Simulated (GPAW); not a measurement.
An input for GPAW 26.7.0 (ZrS2 (1T monolayer)):

```python
import json
import numpy as np
from gpaw.mpi import world
from gpaw import GPAW

calc = GPAW('gs.gpw').fixed_density(kpts={'size': (12, 12, 1), 'gamma': True},
    nbands=88,
    convergence={'bands': 76},
    txt='nscf.txt')
calc.write('full.gpw', mode='all')
res = {}
kpts = calc.get_ibz_k_points()
res['kpts'] = kpts
res['eigenvalues'] = [calc.get_eigenvalues(kpt=k) for k in range(len(kpts))]
res['n_electrons'] = calc.get_number_of_electrons()

if world.rank == 0:
    with open('result.json', 'w') as f:
        json.dump(res, f, default=lambda x: x.tolist())
```

```sh
mpirun -n 4 gpaw python run.py
```

The stored states that it reads are on a 12×12×1 mesh. The cell holds 3 atoms: 1 Zr and 2 S. Cell: a = 3.596 Å, b = 3.596 Å, c = 14.300 Å, α = 90.0°, β = 90.0°, γ = 120.0°. Vacuum lies along c.

Q: Estimate wall time and host memory on 4 MPI ranks of Arm Neoverse V1, shared host.

It took 40 s; on shared hardware allow 20 s to 80 s. Peak host memory was 0.89 GiB.

[Paths, hosts, dates, memory and timing lines, banners, echoed tables and standing remarks are left out of the program output.]

[Logs are printed without paths, hosts, clocks, repeated set-up lines and the standing remarks that a program may print on its own settings, such as how far it seeks lower states.]

[Runs of the session that timed out or met a known fault of the program may be left out.]

[Hosts, paths, dates, database ids (printed as entryN), source tags and the programs' standing remarks are cut or masked in the printed files.]
